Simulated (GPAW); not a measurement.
**H-BN-H chair monolayer: work function by functional and basis**

Wanted: work functions and dipole of H-BN-H chair monolayer, with the cost of each level. Where a layer proves gapped, the work function hangs on where the smearing puts the Fermi level, and the band edges take its place.

Calculated with GPAW 26.7.0; GPAW, PAW setups; layer in a repeated cell with vacuum, relaxation of atoms and in-plane cell, in the first sound run; inputs show where later runs differ.

Most raw output is cut from this account.

## (1) The structure

The cell holds 4 atoms: 2 H, 1 N and 1 B. Its edges and angles: a = 2.557 Å, b = 2.557 Å, c = 16.687 Å, α = 90.0°, β = 90.0°, γ = 120.0°. Vacuum lies along c.

## (2) Relaxation

Forces are removed first; all later runs use this geometry.

Input file run.py:

```python
import json
import numpy as np
from ase import Atoms
from ase.filters import FrechetCellFilter
from ase.optimize import BFGS
from gpaw import GPAW, PW

slab = Atoms(
    ['H', 'N', 'B', 'H'],
    positions=[
        [1.27875, 0.73829, 7.00000],
        [1.27875, 0.73829, 8.02000],
        [-0.00000, 1.47657, 8.53667],
        [-0.00000, 1.47657, 9.68667]],
    cell=[[2.5575, 0.0, 0.0], [-1.27875, 2.21486, 0.0], [0.0, 0.0, 16.6867]],
    pbc=[True, True, True])

slab.calc = GPAW(mode=PW(600), xc='PBE', kpts={'size': (12, 12, 1), 'gamma': True},
                 occupations={'name': 'fermi-dirac', 'width': 0.05}, nbands='200%',
                 convergence={'density': 1e-05}, maxiter=200,
                 symmetry={'tolerance': 1e-3}, txt='slab.txt')
result = {}
# The in-plane cell is free; stress needs a cell that repeats along all three vectors
path = []
opt = BFGS(FrechetCellFilter(slab, mask=[1, 1, 0, 0, 0, 1]), maxstep=0.2)
opt.attach(lambda: path.append((slab.get_potential_energy(), slab.positions.tolist(), slab.get_forces().tolist())))
result['relaxed'] = bool(opt.run(fmax=0.02, steps=45))
result['path'] = path
result['cell'] = slab.cell.tolist()
print('in-plane lattice', slab.cell.cellpar().round(4)[[0, 1, 5]])
energy = slab.get_potential_energy()
fermi = slab.calc.get_fermi_level()
v = slab.calc.get_electrostatic_potential().mean((0, 1)) - fermi
n = slab.calc.get_pseudo_density().mean((0, 1))
L = slab.cell[2, 2]
z = np.arange(len(v)) * L / len(v)
low, high = slab.positions[:, 2].min(), slab.positions[:, 2].max()
below, above = np.interp([low - 4.8, high + 4.8], z, v)
slopes = [np.interp(x, z, np.gradient(v, z)) for x in (low - 4.8, high + 4.8)]
eps = np.array([[slab.calc.get_eigenvalues(k, s) for k in range(len(slab.calc.get_ibz_k_points()))]
                for s in range(slab.calc.get_number_of_spins())]) - fermi
top, bottom = eps[eps < 0].max(), eps[eps > 0].min()
dipole = slab.get_dipole_moment()[2]
print(f'energy {energy:.4f} eV, Fermi level {fermi:.4f} eV, dipole {dipole:.5f} e A')
print(f'potential 4.8 A off the faces, from the Fermi level: lower {below:.4f} eV, upper {above:.4f} eV')
print(f'slope of the potential there: lower {slopes[0]:.5f}, upper {slopes[1]:.5f} eV/A')
print(f'nearest levels on the mesh: {top:.4f} and {bottom:.4f} eV')
print('magnetic moment', round(slab.get_magnetic_moment(), 3))
result.update(energy=energy, fermi=fermi, dipole=dipole, below=below, above=above, slopes=slopes, edges=[top, bottom],
              z=z.tolist(), v=v.tolist(), n=n.tolist(), positions=slab.positions.tolist(),
              forces=slab.get_forces(apply_constraint=False).tolist(), moments=slab.get_magnetic_moments().tolist())
json.dump(result, open('result.json', 'w'))
```

On the command line:

```sh
OMP_NUM_THREADS=1 OPENBLAS_NUM_THREADS=1 python run.py
```

Elapsed: 46 s, on 1 thread of Arm Neoverse V1, shared host; peak memory 0.2 GiB.

Numbers from this step:

```yaml
dipole_along_the_normal: -0.1768 e·Å
levels_nearest_the_fermi_level_on_the_mesh: -1.607, 1.588 eV from the Fermi level
```

Electrostatic potential energy of an electron (without an applied field's), less the Fermi level, planar mean against z:

```
z (Å)  electrostatic potential energy of an electron (without an applied field's), less the Fermi level, planar mean (eV)
    0                                                                                                                4.23
    1                                                                                                                3.90
    2                                                                                                                3.56
    3                                                                                                                3.22
    4                                                                                                                2.88
    5                                                                                                                2.53
    6                                                                                                                1.95
    7                                                                                                               -1.82
    8                                                                                                               -20.9
    9                                                                                                               -2.87
   10                                                                                                                3.82
   11                                                                                                                6.05
   12                                                                                                                5.81
   13                                                                                                                5.48
   14                                                                                                                5.14
   15                                                                                                                4.80
   16                                                                                                                4.47
```

Pseudo valence density, planar mean against z:

```csv
z (Å),"pseudo valence density, planar mean (e/Å³)"
4,3.9e-5
5,6.6e-4
6,0.0131
7,0.253
8,1.11
9,0.349
10,0.145
11,0.00627
12,2.3e-4
13,8.7e-6
```

The relaxation lowered the energy of the cell by 0.0370 eV (energies extrapolated to zero smearing; the optimiser's log prints free energies). The largest force left on a free atom is 0.019 eV/Å.

## (3) The slab's potential

With the geometry fixed, the planar mean of the potential gives the vacuum level on each side.

This step: GPAW, PAW setups; slab in vacuum (GPAW 26.7.0).

The cell differs from the one that the last finished run ended in (c 16.687 → 16.754 Å).

Changes to run.py since step 2:

```diff
@@ -3,4 +3,2 @@
 from ase import Atoms
-from ase.filters import FrechetCellFilter
-from ase.optimize import BFGS
 from gpaw import GPAW, PW
@@ -10,22 +8,15 @@
     positions=[
-        [1.27875, 0.73829, 7.00000],
-        [1.27875, 0.73829, 8.02000],
-        [-0.00000, 1.47657, 8.53667],
-        [-0.00000, 1.47657, 9.68667]],
-    cell=[[2.5575, 0.0, 0.0], [-1.27875, 2.21486, 0.0], [0.0, 0.0, 16.6867]],
-    pbc=[True, True, True])
+        [1.27989, 0.73895, 7.00000],
+        [1.27989, 0.73895, 8.03383],
+        [-0.00000, 1.47789, 8.55340],
+        [-0.00000, 1.47789, 9.75377]],
+    cell=[[2.55978, 0.0, 0.0], [-1.27989, 2.21684, 0.0], [0.0, 0.0, 16.7538]],
+    pbc=[True, True, False])
 
-slab.calc = GPAW(mode=PW(600), xc='PBE', kpts={'size': (12, 12, 1), 'gamma': True},
+slab.calc = GPAW(mode=PW(500), xc='PBE', kpts={'size': (12, 12, 1), 'gamma': True},
                  occupations={'name': 'fermi-dirac', 'width': 0.05}, nbands='200%',
                  convergence={'density': 1e-05}, maxiter=200,
+                 poissonsolver={'dipolelayer': 'xy'},
                  symmetry={'tolerance': 1e-3}, txt='slab.txt')
 result = {}
-# The in-plane cell is free; stress needs a cell that repeats along all three vectors
-path = []
-opt = BFGS(FrechetCellFilter(slab, mask=[1, 1, 0, 0, 0, 1]), maxstep=0.2)
-opt.attach(lambda: path.append((slab.get_potential_energy(), slab.positions.tolist(), slab.get_forces().tolist())))
-result['relaxed'] = bool(opt.run(fmax=0.02, steps=45))
-result['path'] = path
-result['cell'] = slab.cell.tolist()
-print('in-plane lattice', slab.cell.cellpar().round(4)[[0, 1, 5]])
 energy = slab.get_potential_energy()
```

The job ended after 9.3 s (1 thread; peak memory 0.16 GiB).

This step gave:

```
dipole along the normal                    : -0.1397 e·Å
levels nearest the Fermi level on the mesh : -1.221, 1.505 eV from the Fermi level
upper work function                        : 6.886 eV
lower work function                        : 2.432 eV
upper ionisation energy                    : 8.107 eV
```

The electrostatic potential energy of an electron (without an applied field's), less the Fermi level, planar mean by z:

```
z (Å)  electrostatic potential energy of an electron (without an applied field's), less the Fermi level, planar mean (eV)
    0                                                                                                                4.66
    1                                                                                                                2.43
    2                                                                                                                2.43
    3                                                                                                                2.43
    4                                                                                                                2.43
    5                                                                                                                2.41
    6                                                                                                                2.14
    7                                                                                                               -1.51
    8                                                                                                               -20.0
    9                                                                                                               -3.07
   10                                                                                                                4.09
   11                                                                                                                6.78
   12                                                                                                                6.88
   13                                                                                                                6.88
   14                                                                                                                6.89
   15                                                                                                                6.89
   16                                                                                                                6.89
```

Table of pseudo valence density, planar mean by z:

```csv
z (Å),"pseudo valence density, planar mean (e/Å³)"
4,6.0e-5
5,7.6e-4
6,0.0128
7,0.243
8,1.09
9,0.360
10,0.153
11,0.00632
12,2.3e-4
13,8.9e-6
```

Force by atom:

```
atom  x (eV/Å)  y (eV/Å)  z (eV/Å)   size
  H1     0.000     0.000    -0.151  0.151
  N2     0.000     0.000     0.071  0.071
  B3     0.000     0.000     0.094  0.094
  H4     0.000     0.000    -0.035  0.035
```

The layer is gapped, so the Fermi level lies somewhere inside the gap, set by smearing and numerics, and these work functions are no property of the material; the band edges below the vacuum level are. The potential is flat to 6.0e-4 eV/Å where it is read, so the vacuum is wide enough.

## (4) Self-consistent run: xc = "vdW-DF2"

The same geometry under vdW-DF2, to see how far the functional moves the levels against the vacuum (the van der Waals functionals take revPBE setups).

Changes to run.py since step 3:

```diff
@@ -15,3 +15,3 @@
 
-slab.calc = GPAW(mode=PW(500), xc='PBE', kpts={'size': (12, 12, 1), 'gamma': True},
+slab.calc = GPAW(mode=PW(500), xc='vdW-DF2', kpts={'size': (12, 12, 1), 'gamma': True},
                  occupations={'name': 'fermi-dirac', 'width': 0.05}, nbands='200%',
```

The job ended after 25 s (1 thread; peak memory 0.25 GiB).

Numbers from this step:

```
dipole along the normal                    : -0.1352 e·Å
levels nearest the Fermi level on the mesh : -0.3390, 0.3061 eV from the Fermi level
upper work function                        : 8.280 eV
lower work function                        : 3.968 eV
upper ionisation energy                    : 8.619 eV
```

The electrostatic potential energy of an electron (without an applied field's), less the Fermi level, planar mean by z:

| z (Å) | electrostatic potential energy of an electron (without an applied field's), less the Fermi level, planar mean (eV) |
| --- | --- |
| 0.0 | 6.13 |
| 0.5 | 3.97 |
| 1.0 | 3.97 |
| 1.5 | 3.97 |
| 2.0 | 3.97 |
| 2.5 | 3.97 |
| 3.0 | 3.97 |
| 3.5 | 3.96 |
| 4.0 | 3.96 |
| 4.5 | 3.95 |
| 5.0 | 3.93 |
| 5.5 | 3.86 |
| 6.0 | 3.62 |
| 6.5 | 2.65 |
| 7.0 | -0.266 |
| 7.5 | -1.07 |
| 8.0 | -18.8 |
| 8.5 | -16.4 |
| 9.0 | -2.14 |
| 9.5 | 3.94 |
| 10.0 | 5.37 |
| 10.5 | 7.69 |
| 11.0 | 8.16 |
| 11.5 | 8.25 |
| 12.0 | 8.27 |
| 12.5 | 8.28 |
| 13.0 | 8.28 |
| 13.5 | 8.28 |
| 14.0 | 8.28 |
| 14.5 | 8.28 |
| 15.0 | 8.28 |
| 15.5 | 8.28 |
| 16.0 | 8.28 |
| 16.5 | 7.61 |

Table of pseudo valence density, planar mean by z:

z (Å), pseudo valence density, planar mean (e/Å³) and a bar:
```
        4       0.00 
        5       0.00 
        6       0.01 
        7       0.24 #######
        8       1.10 ##############################
        9       0.35 ##########
       10       0.16 ####
       11       0.01 
       12       0.00 
       13       0.00
```

Force by atom:

| atom | x (eV/Å) | y (eV/Å) | z (eV/Å) | size |
| --- | --- | --- | --- | --- |
| H1 | 0.000 | 0.000 | -0.157 | 0.157 |
| N2 | 0.000 | 0.000 | -0.012 | 0.012 |
| B3 | 0.000 | 0.000 | 0.530 | 0.530 |
| H4 | 0.000 | 0.000 | -0.320 | 0.320 |

The highest filled level lies 0.339 eV under the Fermi level, so the ionisation energy from the upper face is 8.280 + 0.339 = 8.619 eV, against 8.107 eV in the base run. The gap on the mesh falls from 2.73 to 0.645 eV, more than a change of this kind should bring; an empty state of the vacuum under the conduction band is the likely cause.

## (5) OptPBE vdW: xc = "optPBE-vdW"

The same geometry under optPBE-vdW, to see how far the functional moves the levels against the vacuum (the van der Waals functionals take revPBE setups).

Changes to run.py since step 4:

```diff
@@ -15,3 +15,3 @@
 
-slab.calc = GPAW(mode=PW(500), xc='vdW-DF2', kpts={'size': (12, 12, 1), 'gamma': True},
+slab.calc = GPAW(mode=PW(500), xc='optPBE-vdW', kpts={'size': (12, 12, 1), 'gamma': True},
                  occupations={'name': 'fermi-dirac', 'width': 0.05}, nbands='200%',
```

Elapsed: 16 s, on 1 thread; peak memory 0.25 GiB.

Numbers from this step:

- dipole along the normal: -0.1378 e·Å
- levels nearest the Fermi level on the mesh: -1.292, 1.146 eV from the Fermi level
- upper work function: 7.080 eV
- lower work function: 2.688 eV
- upper ionisation energy: 8.371 eV

The highest filled level lies 1.29 eV under the Fermi level, so the ionisation energy from the upper face is 7.080 + 1.29 = 8.371 eV, against 8.107 eV in the base run.

## (6) Self-consistent run: xc = "revPBE"

The same geometry under revPBE, to see how far the functional moves the levels against the vacuum.

Changes to run.py since step 5:

```diff
@@ -15,3 +15,3 @@
 
-slab.calc = GPAW(mode=PW(500), xc='optPBE-vdW', kpts={'size': (12, 12, 1), 'gamma': True},
+slab.calc = GPAW(mode=PW(500), xc='revPBE', kpts={'size': (12, 12, 1), 'gamma': True},
                  occupations={'name': 'fermi-dirac', 'width': 0.05}, nbands='200%',
```

Wall time 9.5 s (1 thread); peak memory 0.16 GiB.

Numbers from this step:

* dipole along the normal: -0.1410 e·Å
* levels nearest the Fermi level on the mesh: -1.270, 1.388 eV from the Fermi level
* upper work function: 6.756 eV
* lower work function: 2.263 eV
* upper ionisation energy: 8.026 eV

The highest filled level lies 1.27 eV under the Fermi level, so the ionisation energy from the upper face is 6.756 + 1.27 = 8.026 eV, against 8.107 eV in the base run.

## (7) Self-consistent run: xc = "RPBE"

The same geometry under RPBE, to see how far the functional moves the levels against the vacuum.

Changes to run.py since step 6:

```diff
@@ -15,3 +15,3 @@
 
-slab.calc = GPAW(mode=PW(500), xc='revPBE', kpts={'size': (12, 12, 1), 'gamma': True},
+slab.calc = GPAW(mode=PW(500), xc='RPBE', kpts={'size': (12, 12, 1), 'gamma': True},
                  occupations={'name': 'fermi-dirac', 'width': 0.05}, nbands='200%',
```

Run time: 9.4 s. Hardware: 1 thread; peak memory 0.16 GiB.

This step gave:

```yaml
dipole_along_the_normal: -0.1406 e·Å
levels_nearest_the_fermi_level_on_the_mesh: -1.259, 1.337 eV from the Fermi level
upper_work_function: 6.768 eV
lower_work_function: 2.287 eV
upper_ionisation_energy: 8.027 eV
```

The highest filled level lies 1.26 eV under the Fermi level, so the ionisation energy from the upper face is 6.768 + 1.26 = 8.027 eV, against 8.107 eV in the base run.

## (8) Self-consistent run: xc = "LDA"

The same geometry under LDA, to see how far the functional moves the levels against the vacuum.

Changes to run.py since step 7:

```diff
@@ -15,3 +15,3 @@
 
-slab.calc = GPAW(mode=PW(500), xc='RPBE', kpts={'size': (12, 12, 1), 'gamma': True},
+slab.calc = GPAW(mode=PW(500), xc='LDA', kpts={'size': (12, 12, 1), 'gamma': True},
                  occupations={'name': 'fermi-dirac', 'width': 0.05}, nbands='200%',
```

Run time: 9.1 s. Hardware: 1 thread; peak memory 0.16 GiB.

Numbers from this step:

| Property | Result |
| --- | --- |
| dipole along the normal | -0.1375 e·Å |
| levels nearest the Fermi level on the mesh | -1.408, 1.404 eV from the Fermi level |
| upper work function | 6.882 eV |
| lower work function | 2.498 eV |
| upper ionisation energy | 8.290 eV |

The highest filled level lies 1.41 eV under the Fermi level, so the ionisation energy from the upper face is 6.882 + 1.41 = 8.290 eV, against 8.107 eV in the base run.

[end of part 1 of 2]

[Logs are printed without paths, hosts, clocks, repeated set-up lines and the standing remarks that a program may print on its own settings, such as how far it seeks lower states.]

[Hosts, paths, dates, database ids (printed as entryN), source tags and the programs' standing remarks are cut or masked in the printed files.]
